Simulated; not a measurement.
# Levels of theory for the phonons of SrLiBr3 (built on the sites of a database entry of BaLiF3)

Wanted: the same phonon run on SrLiBr3 (built on the sites of a database entry of BaLiF3) at several levels of theory.

Calculated with an electronic-structure code; DFT PBEsol, scalar-relativistic, plane waves, PAW, in the first sound run; inputs show where later runs differ.

Most raw output is cut from this account.

The structure was built from a prototype and need not be the compound's stable phase.

### Step 1. Starting point

It takes space group Pm-3m (No. 221, cubic). Conventional cell: a = 4.156 Å, b = 4.156 Å, c = 4.156 Å, α = 90.00°, β = 90.00°, γ = 90.00°. Sr has 12 Br at 2.94 Å nearest. Nearest to Li lie 6 Br at 2.08 Å. Br has 2 Li at 2.08 Å and 4 Sr at 2.94 Å nearest. Farther neighbours and most contacts between anions are not listed.

As a file:

```cif
data_structure
_symmetry_space_group_name_H-M 'Pm-3m'
_symmetry_Int_Tables_number 221
_cell_length_a 4.1564
_cell_length_b 4.1564
_cell_length_c 4.1564
_cell_angle_alpha 90.000
_cell_angle_beta 90.000
_cell_angle_gamma 90.000
_cell_volume 71.81
loop_
_atom_site_label
_atom_site_type_symbol
_atom_site_symmetry_multiplicity
_atom_site_Wyckoff_symbol
_atom_site_fract_x
_atom_site_fract_y
_atom_site_fract_z
_atom_site_occupancy
Sr1 Sr 1 a 0.00000 0.00000 0.00000 1
Li1 Li 1 b 0.50000 0.50000 0.50000 1
Br1 Br 3 c 0.00000 0.50000 0.50000 1
```

### Step 2. Coarse relaxation

A rough relaxation comes first, because large forces or stress need no tight tolerances yet.

Contents of input.yaml:

```yaml
crystal:
  lattice:
    - [4.15644, 0.0, 0.0]
    - [0.0, 4.15644, 0.0]
    - [0.0, 0.0, 4.15644]
  atoms:
    - { symbol: Sr, position: [0.0, 0.0, 0.0] }
    - { symbol: Li, position: [0.5, 0.5, 0.5] }
    - { symbol: Br, position: [0.0, 0.5, 0.5] }
    - { symbol: Br, position: [0.5, 0.5, 0.0] }
    - { symbol: Br, position: [0.5, 0.0, 0.5] }
kpoints:
  mp_grid: { grid: [6, 6, 6] }
hamiltonian:
  xc: pbesol
scf:
  occupations: { method: gaussian, width: 0.1 }
output:
  forces: true
  stress: true
  eigenvalues: true
relax:
  adjacent_minimum: "off"
  f_tol: 0.05
  max_steps: 80
  cell: { stress_tol: 0.5 }
```

Started as:

```
> dft run input.yaml --threads 8 --pin off --max-ram 14336MiB --backend cpu --events-out ev --progress --plain --runs-dir out
```

Wall time 4.4 s (8 threads of Arm Neoverse V1, shared host); peak memory 0.53 GiB; 28 s of CPU time.

Relaxation path:

| step | energy less that of the first step (eV) | largest force component (eV/Å) | pressure (GPa) | volume (Å³) |
| --- | --- | --- | --- | --- |
| 1 | 0.0000 | 0.0000 | 64.72 | 71.81 |
| 2 | -3.3421 | 0.0000 | 35.42 | 82.83 |
| 3 | -5.2804 | 0.0000 | 17.71 | 94.92 |
| 4 | -6.2511 | 0.0000 | 6.88 | 108.14 |
| 5 | -6.5330 | 0.0000 | -0.12 | 122.92 |
| 6* | -6.6361 | 0.0000 | 1.08 | 122.92 |
| 7 | -6.6484 | 0.0000 | 0.14 | 126.30 |
| 8* | -6.6488 | 0.0000 | 0.14 | 126.30 |

Relaxation steps marked * repeat the geometry before them on a plane-wave basis chosen anew for their cell, so energy and pressure can jump there.

Forces are held to the 48 operations that the run works with; a distortion that breaks them can't arise in this run.

| cell as run | before | after | change |
| --- | --- | --- | --- |
| a (Å) | 4.156 | 5.017 | +20.7 % |
| b (Å) | 4.156 | 5.017 | +20.7 % |
| c (Å) | 4.156 | 5.017 | +20.7 % |
| volume (Å³/atom) | 14.36 | 25.26 | +75.9 % |

The relaxed structure:

```cif
data_structure
_symmetry_space_group_name_H-M 'P 1'
_symmetry_Int_Tables_number 1
_cell_length_a 5.0173
_cell_length_b 5.0173
_cell_length_c 5.0173
_cell_angle_alpha 90.000
_cell_angle_beta 90.000
_cell_angle_gamma 90.000
_cell_volume 126.30
loop_
_atom_site_label
_atom_site_type_symbol
_atom_site_fract_x
_atom_site_fract_y
_atom_site_fract_z
_atom_site_occupancy
Sr1 Sr 0.00000 0.00000 0.00000 1
Li2 Li 0.50000 0.50000 0.50000 1
Br3 Br 0.00000 0.50000 0.50000 1
Br4 Br 0.50000 0.50000 0.00000 1
Br5 Br 0.50000 0.00000 0.50000 1
```

This step gave:

| Quantity | Value |
| --- | --- |
| pressure | 0.1367 GPa |
| gap on the k-mesh | 2.750 eV |
| volume per atom | 25.26 Å³ |
| direct gap on mesh | 2.998 eV |

In this step the volume went from 14.36 to 25.26 Å³/atom.

### Step 3. Relaxation

The cell and atoms are relaxed, since residual forces and stress would shift the frequencies.

Contents of input.yaml:

```yaml
crystal:
  lattice:
    - [5.0173359748, 0.0, 0.0]
    - [0.0, 5.0173359748, 0.0]
    - [0.0, 0.0, 5.0173359748]
  atoms:
    - { symbol: Sr, position: [0.0, 0.0, 0.0] }
    - { symbol: Li, position: [0.5, 0.5, 0.5] }
    - { symbol: Br, position: [0.0, 0.5, 0.5] }
    - { symbol: Br, position: [0.5, 0.5, 0.0] }
    - { symbol: Br, position: [0.5, 0.0, 0.5] }
kpoints:
  mp_grid: { grid: [4, 4, 4] }
hamiltonian:
  xc: pbesol
scf:
  occupations: { method: gaussian, width: 0.02 }
output:
  forces: true
  stress: true
  eigenvalues: true
  write_density: true
  write_potential: true
  elf: true
  volumetric_format: npy
relax:
  adjacent_minimum: "off"
  f_tol: 0.005
  max_steps: 80
  cell: { stress_tol: 0.05 }
```

Wall time 1.5 s (8 threads); peak memory 0.48 GiB.

Relaxation path:

| step | energy less that of the first step (eV) | largest force component (eV/Å) | pressure (GPa) | volume (Å³) |
| --- | --- | --- | --- | --- |
| 1 | 0.0000 | 0.0000 | 0.14 | 126.30 |
| 2 | -0.0002 | 0.0000 | 0.01 | 126.83 |
| 3* | -0.0002 | 0.0000 | 0.01 | 126.83 |

Relaxation steps marked * repeat the geometry before them on a plane-wave basis chosen anew for their cell, so energy and pressure can jump there.

Forces are held to the 48 operations that the run works with; a distortion that breaks them can't arise in this run.

| conventional cell, symmetrised | before | after | change |
| --- | --- | --- | --- |
| a (Å) | 5.017 | 5.024 | +0.1 % |
| b (Å) | 5.017 | 5.024 | +0.1 % |
| c (Å) | 5.017 | 5.024 | +0.1 % |
| volume (Å³/atom) | 25.26 | 25.37 | +0.4 % |

The relaxed structure:

```xyz
5
Lattice="5.0242 0.0000 0.0000 0.0000 5.0242 0.0000 0.0000 0.0000 5.0242" Properties=species:S:1:pos:R:3 pbc="T T T"
Sr    0.0000    0.0000    0.0000
Li    2.5121    2.5121    2.5121
Br    0.0000    2.5121    2.5121
Br    2.5121    2.5121    0.0000
Br    2.5121    0.0000    2.5121
```

A gap read on the k-mesh alone can miss the band edges.

This step gave:

```
pressure           : 0.005535 GPa
gap on the k-mesh  : 2.742 eV
volume per atom    : 25.37 Å³
direct gap on mesh : 2.989 eV
```

Electrostatic potential energy in the ac plane at fractional y = 0.500, with atoms of Li and Br within 0.2 Å of it. With pseudopotentials it is smooth inside the atoms' cores, unlike the true potential.

Ten even steps from '_' (-69 eV) to '@' (10 eV), each cell a mean:
```
@@@@@@@@%%==____..**@@@@@@@@
@@@@@@@@@@##==--++%%@@@@@@@@
@@@@@@@@@@@@%%%%@@@@@@@@@@@@
@@@@@@@@@@@@@@@@@@@@@@@@@@@@
**##@@@@@@@@@@%%@@@@@@@@%%**
__--##@@@@%%##**##@@@@@@++..
____**@@@@%%++==**%%@@%%--__
__..**@@@@%%**++##@@@@%%==__
--++%%@@@@@@%%%%%%@@@@@@##==
%%@@@@@@@@@@@@@@@@@@@@@@@@%%
@@@@@@@@@@@@@@@@@@@@@@@@@@@@
@@@@@@@@@@%%****##@@@@@@@@@@
@@@@@@@@@@++..__--##@@@@@@@@
@@@@@@@@%%--______**@@@@@@@@
```
Columns run along a (5.0 Å; values clipped at the 3rd and 97th percentile), rows up along c (5.0 Å). Atoms in or near the plane, at fractional coordinates: Li at (0.50, 0.50), Br at (0.00, 0.50), Br at (0.50, 0.00).

ELF in the ac plane at fractional y = 0.500, with atoms of Li and Br within 0.2 Å of it. It is the smooth field of the valence electrons, not physical close to the nuclei.

Values in units of 1e-1, 14 rows by 14 columns, each cell a mean:
```
0.3 0.5 2.2 6.1 8.3 7.6 2.2 0.8 4.8 8.5 7.6 4.3 1.0 0.3
1.3 0.8 1.0 3.7 7.3 8.6 7.8 7.2 8.3 8.3 5.9 2.1 0.7 1.0
5.0 3.3 1.3 1.4 4.3 7.5 8.6 8.7 8.2 6.2 2.7 1.0 2.1 4.3
7.9 7.1 4.4 1.6 1.5 3.8 5.7 6.0 5.1 2.5 1.2 2.7 5.9 7.6
8.3 8.5 7.6 4.6 1.4 0.7 0.9 1.0 0.8 0.8 2.5 6.2 8.3 8.5
3.3 6.8 8.6 7.3 2.7 0.5 4.0 5.8 1.9 0.8 5.1 8.2 8.3 4.8
0.1 3.5 8.5 8.1 3.2 1.6 9.0 9.8 5.8 1.0 6.0 8.7 7.2 0.8
0.7 5.0 8.6 7.8 3.1 1.0 7.4 9.0 4.0 0.9 5.7 8.6 7.8 2.2
6.9 8.3 8.3 6.1 1.9 0.3 1.0 1.6 0.5 0.7 3.8 7.5 8.6 7.6
8.5 8.0 6.2 2.7 1.1 1.9 3.1 3.2 2.7 1.4 1.5 4.3 7.3 8.3
6.6 5.2 2.4 1.1 2.7 6.1 7.8 8.1 7.3 4.6 1.6 1.4 3.7 6.1
2.7 1.6 0.9 2.4 6.2 8.3 8.6 8.5 8.6 7.6 4.4 1.3 1.0 2.2
0.5 0.5 1.6 5.2 8.0 8.3 5.0 3.5 6.8 8.5 7.1 3.3 0.8 0.5
0.2 0.5 2.7 6.6 8.5 6.9 0.7 0.1 3.3 8.3 7.9 5.0 1.3 0.3
```
Columns run along a (5.0 Å), rows up along c (5.0 Å). Atoms in or near the plane, at fractional coordinates: Li at (0.50, 0.50), Br at (0.00, 0.50), Br at (0.50, 0.00).

Valence density in the ac plane at fractional y = 0.500, with atoms of Li and Br within 0.2 Å of it. It is the smooth field of the valence electrons, not physical close to the nuclei.

Ten steps, logarithmic in the rise over the least value, from '0' (0.0 e/Å³) to '9' (7.3 e/Å³), each cell a mean:
```
00124554553100
00023556542100
11112344431111
33211222211123
55421112111345
55531257412455
25542489722464
45532378512455
55421134212355
44311122111234
22111234321122
10113455542101
00024555553100
00124542553100
```
Columns run along a (5.0 Å), rows up along c (5.0 Å). Atoms in or near the plane, at fractional coordinates: Li at (0.50, 0.50), Br at (0.00, 0.50), Br at (0.50, 0.00).

In this step the volume went from 25.26 to 25.37 Å³/atom.

### Step 4. Relaxing to small forces for the phonons

Phonons need a cell at rest on their own settings, so the relaxation is repeated with tight tolerances on forces and stress, using the mesh and the filling of the phonon run that follows.

Contents of input.yaml:

```yaml
crystal:
  lattice:
    - [5.0242462622, 0.0, 0.0]
    - [0.0, 5.0242462622, 0.0]
    - [0.0, 0.0, 5.0242462622]
  atoms:
    - { symbol: Sr, position: [0.0, 0.0, 0.0] }
    - { symbol: Li, position: [0.5, 0.5, 0.5] }
    - { symbol: Br, position: [0.0, 0.5, 0.5] }
    - { symbol: Br, position: [0.5, 0.5, 0.0] }
    - { symbol: Br, position: [0.5, 0.0, 0.5] }
kpoints:
  mp_grid: { grid: [4, 4, 4] }
hamiltonian:
  xc: pbesol
scf:
  occupations: { method: fixed }
output:
  forces: true
  stress: true
  eigenvalues: true
relax:
  adjacent_minimum: "off"
  f_tol: 0.001
  max_steps: 60
  cell: { stress_tol: 0.01 }
```

Elapsed: 1.1 s, on 8 threads; peak memory 0.47 GiB; 6.3 s of CPU time.

Little changed from the start: no atom moved by 0.005 Å and no cell edge by 0.1 %.

This step gave:

| Property | Result |
| --- | --- |
| pressure | 0.005537 GPa |

The forces vanish by symmetry and the pressure is 0.006 GPa, within the tolerances set. The cell now holds 25.37 Å³/atom.

### Step 5. Phonons at this level, cutoff 420 eV, spin none

Phonons at the base level, against which the other rungs are read.

input.yaml, as its differences from that of step 4:

```diff
@@ -18,9 +18,7 @@
 output:
-  forces: true
-  stress: true
   eigenvalues: true
-relax:
-  adjacent_minimum: "off"
-  f_tol: 0.001
-  max_steps: 60
-  cell: { stress_tol: 0.01 }
+phonons:
+  method: dfpt
+  dielectric: true
+  rigid_motions: translations
+  raman: true
```

Wall time 76 s (8 threads); peak memory 2 GiB; 8.7 min of CPU time.

This step gave:

* sum-rule residual before enforcement: 8.46e-4 eV/Å²
* miss of the charge sum rule: 5.37e-4 e
* estimated error of the dielectric tensor: 0.009899
* estimated error of the Born charges: 0.01091 e
* point group: m-3m
* highest optical mode at the zone centre (no LO-TO term): 327.2 cm⁻¹
* lowest optical zone-centre mode: -62.07 cm⁻¹
* mean high-frequency dielectric constant: 4.005
* largest Born charge (third of the trace): 2.949 e
* top of the zone-centre spectrum with the field: 358.4 cm⁻¹

Without the LO-TO term. Patterns of degenerate modes are one choice out of their space. Modes at Γ, with each element's share of the kinetic energy (negative means imaginary):

| mode | frequency (cm⁻¹) | symmetry | Sr % | Li % | Br % |
| --- | --- | --- | --- | --- | --- |
| 1 | -62.1 | T1u | 73 | 0 | 27 |
| 2 | -62.1 | T1u | 73 | 0 | 27 |
| 3 | -62.1 | T1u | 73 | 0 | 27 |
| 4 | 0.0 | acoustic | 26 | 2 | 72 |
| 5 | 0.0 | acoustic | 26 | 2 | 72 |
| 6 | 0.0 | acoustic | 26 | 2 | 72 |
| 7 | 23.9 | T2u | 0 | 0 | 100 |
| 8 | 23.9 | T2u | 0 | 0 | 100 |
| 9 | 23.9 | T2u | 0 | 0 | 100 |
| 10 | 116.8 | T1u | 1 | 9 | 90 |
| 11 | 116.8 | T1u | 1 | 9 | 90 |
| 12 | 116.8 | T1u | 1 | 9 | 90 |
| 13 | 327.2 | T1u | 0 | 89 | 11 |
| 14 | 327.2 | T1u | 0 | 89 | 11 |
| 15 | 327.2 | T1u | 0 | 89 | 11 |

Displacements in mode 3 (-62.1 cm⁻¹), the largest set to 1:
```
Sr1  1.00 -0.37  0.12
Li2 -0.20  0.07 -0.02
Br3 -0.26  0.15 -0.05
Br4 -0.41  0.15 -0.03
Br5 -0.41  0.10 -0.05
```

Displacements in mode 10 (116.8 cm⁻¹), the largest set to 1:
```
Sr1 -0.08 -0.01  0.00
Li2  1.00  0.08  0.06
Br3  0.77 -0.03 -0.02
Br4 -0.38 -0.03  0.04
Br5 -0.38  0.06 -0.02
```

Optical modes at the zone centre, without and with the macroscopic field of the longitudinal modes; each column is sorted by frequency, so a row need not hold one and the same mode. Modes with and without the field, by row:

| rank among optical modes | no field (cm⁻¹) | q along (1, 0, 0) (cm⁻¹) |
| --- | --- | --- |
| 1 | -62.1 | -62.1 |
| 2 | -62.1 | -62.1 |
| 3 | -62.1 | 23.9 |
| 4 | 23.9 | 23.9 |
| 5 | 23.9 | 23.9 |
| 6 | 23.9 | 81 |
| 7 | 116.8 | 116.8 |
| 8 | 116.8 | 116.8 |
| 9 | 116.8 | 127.6 |
| 10 | 327.2 | 327.2 |
| 11 | 327.2 | 327.2 |
| 12 | 327.2 | 358.4 |

High-frequency dielectric tensor:

```
4.01 0.00 0.00
0.00 4.01 0.00
0.00 0.00 4.01
```

Born charge (rows field, columns displacement) (e), principal values of the symmetric part by kind of site:

| atom | atoms with these values | low | middle | high | mean |
| --- | --- | --- | --- | --- | --- |
| Sr1 | 1 | 2.95 | 2.95 | 2.95 | 2.95 |
| Li2 | 1 | 1.14 | 1.14 | 1.14 | 1.14 |
| Br3 | 3 | -1.43 | -1.43 | -1.24 | -1.36 |

In full for Sr1:

```
2.95 0.00 0.00
0.00 2.95 0.00
0.00 0.00 2.95
```

Transverse modes; imaginary modes are left out. Infrared lines, with heights relative to the strongest:

| position (cm⁻¹) | label | relative intensity |
| --- | --- | --- |
| 24 | T2u | 0.0 |
| 117 | T1u | 7.0 |
| 327 | T1u | 100 |

Acoustic zeros apart, the lowest mode solved is imaginary, 62.1i cm⁻¹, so the energy falls along it.

The log warns of the k mesh: “the force constants stand on the 4×4×4 k-mesh, whose period is 12.43 times the interband length at k = (0.0000, 0.0000, 0.0000), direct gap 2.989 eV, under 14: take them and everything formed from them as unconverged”.

### Step 6. Relaxation at the next level, cutoff 420 eV, spin none

LDA is the simplest rung. It overbinds, so a smaller cell is to be expected. The cell is relaxed at this level first, starting from the base cell; the level goes from PBEsol, PAW to LDA, PAW.

This step: DFT LDA, scalar-relativistic, plane waves, PAW.

input.yaml, the sections that differ from step 5:

```yaml
hamiltonian:
  xc: lda
output:
  forces: true
  stress: true
  eigenvalues: true
  write_density: true
  write_potential: true
  elf: true
  volumetric_format: npy
relax:
  adjacent_minimum: "off"
  f_tol: 0.001
  max_steps: 60
  cell: { stress_tol: 0.01 }
# crystal, kpoints, scf: as in step 5
# phonons: removed
```

Run time: 1.5 s. Hardware: 8 threads; peak memory 0.45 GiB.

Step by step:

| step | energy less that of the first step (eV) | largest force component (eV/Å) | pressure (GPa) | volume (Å³) |
| --- | --- | --- | --- | --- |
| 1 | 0.0000 | 0.0000 | -1.72 | 126.83 |
| 2 | -0.0370 | 0.0000 | -0.01 | 120.44 |
| 3* | -0.0361 | 0.0000 | -0.01 | 120.44 |

Relaxation steps marked * repeat the geometry before them on a plane-wave basis chosen anew for their cell, so energy and pressure can jump there.

Forces are held to the 48 operations that the run works with; a distortion that breaks them can't arise in this run.

| conventional cell, symmetrised | before | after | change |
| --- | --- | --- | --- |
| a (Å) | 5.024 | 4.938 | -1.7 % |
| b (Å) | 5.024 | 4.938 | -1.7 % |
| c (Å) | 5.024 | 4.938 | -1.7 % |
| volume (Å³/atom) | 25.37 | 24.09 | -5.0 % |

Final coordinates:

```xyz
5
Lattice="4.9385 0.0000 0.0000 0.0000 4.9385 0.0000 0.0000 0.0000 4.9385" Properties=species:S:1:pos:R:3 pbc="T T T"
Sr    0.0000    0.0000    0.0000
Li    2.4692    2.4692    2.4692
Br    0.0000    2.4692    2.4692
Br    2.4692    2.4692    0.0000
Br    2.4692    0.0000    2.4692
```

This step gave:

| Property | Result |
| --- | --- |
| pressure | -0.005764 GPa |
| gap on the k-mesh | 2.680 eV |
| volume per atom | 24.09 Å³ |
| direct gap on mesh | 2.955 eV |

Valence density in the ac plane at fractional y = 0.500, with atoms of Li and Br within 0.2 Å of it. It is the smooth field of the valence electrons, not physical close to the nuclei.

Ten steps, logarithmic in the rise over the least value, from '_' (0.0 e/Å³) to '@' (6.4 e/Å³), each cell a mean:
```
____..::==**++++**++--::____
____..::--++******==--..____
::......::==++++==--::....::
==--::....::----::::..::----
++++==::......::....::--==++
++**++--::::**##==..::==****
--++**==::==@@@@##::--++**++
==**++==::--%%@@**..--++**++
****++--....--==::..::==++**
++==--::....::::::....::--==
::::....::--====--::....::::
........--++++**++==::......
____..::==****++**++--..____
____..::++**==--++++==::____
```
Columns run along a (4.9 Å), rows up along c (4.9 Å). Atoms in or near the plane, at fractional coordinates: Li at (0.50, 0.50), Br at (0.00, 0.50), Br at (0.50, 0.00).

Electrostatic potential energy in the ac plane at fractional y = 0.500, with atoms of Li and Br within 0.2 Å of it. With pseudopotentials it is smooth inside the atoms' cores, unlike the true potential.

Ten even steps from '_' (-70 eV) to '@' (10 eV), each cell a mean:
```
@@@@@@@@%%==____..**@@@@@@@@
@@@@@@@@@@##==--++%%@@@@@@@@
@@@@@@@@@@@@%%%%%%@@@@@@@@@@
@@@@@@@@@@@@@@@@@@@@@@@@@@@@
**##@@@@@@@@@@%%@@@@@@@@%%**
__::##@@@@%%##**##@@@@%%++..
__..++@@@@%%++++**%%@@%%--__
__..**@@@@%%**++##@@@@%%==__
--++%%@@@@@@%%%%%%@@@@@@##==
%%@@@@@@@@@@@@@@@@@@@@@@@@%%
@@@@@@@@@@@@@@@@@@@@@@@@@@@@
@@@@@@@@@@%%**++##@@@@@@@@@@
@@@@@@@@@@++....::##@@@@@@@@
@@@@@@@@%%--______**@@@@@@@@
```
Columns run along a (4.9 Å; values clipped at the 3rd and 97th percentile), rows up along c (4.9 Å). Atoms in or near the plane, at fractional coordinates: Li at (0.50, 0.50), Br at (0.00, 0.50), Br at (0.50, 0.00).

ELF in the ac plane at fractional y = 0.500, with atoms of Li and Br within 0.2 Å of it. It is the smooth field of the valence electrons, not physical close to the nuclei.

Ten even steps from '_' (0.02) to '@' (0.97), each cell a mean:
```
____::**%%##::__==%%##==____
..____--##%%####%%%%++::____
++--....==##%%%%%%**::__::==
%%##==....--++**++::__::++##
%%%%##==..__________::**%%%%
::**%%##::__==++::__++%%%%==
__--%%%%--..%%@@++__**%%##__
__++%%%%::__##%%==__++%%##::
**%%%%**..____..____--##%%##
%%%%**::__..::--::....==##%%
**++::__::**%%%%##==....--**
::..__::**%%%%%%%%##==..__::
____..++%%%%++--**%%##--____
____::**%%**____::%%%%++..__
```
Columns run along a (4.9 Å), rows up along c (4.9 Å). Atoms in or near the plane, at fractional coordinates: Li at (0.50, 0.50), Br at (0.00, 0.50), Br at (0.50, 0.00).

The volume is 24.09 Å³/atom, -5.0 % against the base level.

(Continued in part 2 of 3.)

[Logs are printed without paths, hosts, clocks, repeated set-up lines and the standing remarks that a program may print on its own settings, such as how far it seeks lower states.]

[Hosts, paths, dates, database ids (printed as entryN), source tags and the programs' standing remarks are cut or masked in the printed files.]
